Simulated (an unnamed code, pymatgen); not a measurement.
# From a powder pattern to the unit cell

The list is the powder pattern of one crystalline phase, taken with neutrons of λ = 2.41 Å. Its formula is TaTl3.

The pattern is calculated, not measured: kinematic powder neutron diffraction, constant wavelength, bound coherent scattering lengths of natural elements, Lorentz factor 1/(sin² θ cos θ), nuclear scattering alone (pymatgen; isotropic B of 0.75 Å² (Tl) and 1 Å² (Ta)). Listed are lines of intensity 0.1 or more between 5° and 95°.

```csv
2θ (°),d (Å),I
14.255,9.7118,0.4
28.736,4.8559,0.4
32.143,4.3527,0.2
38.266,3.6764,1.4
43.706,3.2373,0.4
44.859,3.1582,0.2
47.309,3.0034,0.2
54.149,2.6475,100.0
59.511,2.4280,19.8
61.494,2.3570,2.0
64.422,2.2606,0.8
65.312,2.2332,37.7
72.871,2.0289,0.3
74.669,1.9869,0.1
76.687,1.9424,0.4
77.513,1.9249,0.7
78.298,1.9086,0.9
81.919,1.8382,0.6
93.491,1.6545,1.2
94.298,1.6436,42.7
94.414,1.6421,2.5
```

Find the lattice, the cell and the symmetry.

The lines index on tetragonal axes, where 1/d² = (h² + k²)/a² + l²/c². Least squares over the listed lines gives 1/a² = 0.050130 and 1/c² = 0.002651 Å⁻².

```
2θ (°)  1/d² obs     hkl  1/d² calc
14.255   0.01060     002    0.01060
28.736   0.04241     004    0.04241
32.143   0.05278     101    0.05278
38.266   0.07398     103    0.07399
43.706   0.09542     006    0.09542
44.859   0.10026     110    0.10026
47.309   0.11086     112    0.11086
54.149   0.14267     114    0.14267
59.511   0.16963     008    0.16963
61.494   0.18001     107    0.18001
64.422   0.19568     116    0.19568
65.312   0.20052     200    0.20052
72.871   0.24293     204    0.24293
74.669   0.25330     211    0.25330
76.687   0.26505  0 0 10    0.26505
77.513   0.26989     118    0.26990
78.298   0.27451     213    0.27451
81.919   0.29594     206    0.29594
93.491   0.36531  1 1 10    0.36531
94.298   0.37015     208    0.37016
94.414   0.37085  1 0 11    0.37085
```

Cell: a = 4.4663 Å, c = 19.4237 Å; volume 387.5 Å³.

All indices obey h+k+l=2n, so the lattice is body-centred (I). The space group sets no further condition on zones or rows. Absences alone leave I4, I-4, I4/m, I422, I4mm, I-4m2, I-42m and I4/mmm; intensities must choose among them.

In the model, 4 formula units of TaTl3 fill the cell, 24.2 Å³ a site, density 13.61 g/cm³.

Structure used (TaTl3, I4/mmm (no. 139)):

| site | atom | x | y | z |
| --- | --- | --- | --- | --- |
| 4e | Tl | 0 | 0 | 0.3748 |
| 4d | Tl | 1/2 | 0 | 1/4 |
| 4c | Tl | 0 | 1/2 | 0 |
| 4e | Ta | 0 | 0 | 0.1108 |

A made-up structure: cell and coordinates come from a PBE relaxation of a made-up starting structure.

Wall times of the underlying runs (TaTl3), all on 4 threads of Intel Xeon at 2.60GHz (Ice Lake), shared host:

| program | run | level | atoms | k-mesh | cutoff | wall time |
| --- | --- | --- | --- | --- | --- | --- |
| pymatgen | neutron powder pattern | – | – | – | – | 1.5 s |
| unnamed code | cell relaxation | PBE | 8 | 9×9×9 | 420 eV | 56 s |

[Logs are printed without paths, hosts, clocks, repeated set-up lines and the standing remarks that a program may print on its own settings, such as how far it seeks lower states.]

[A formula made up here can match a known compound.]
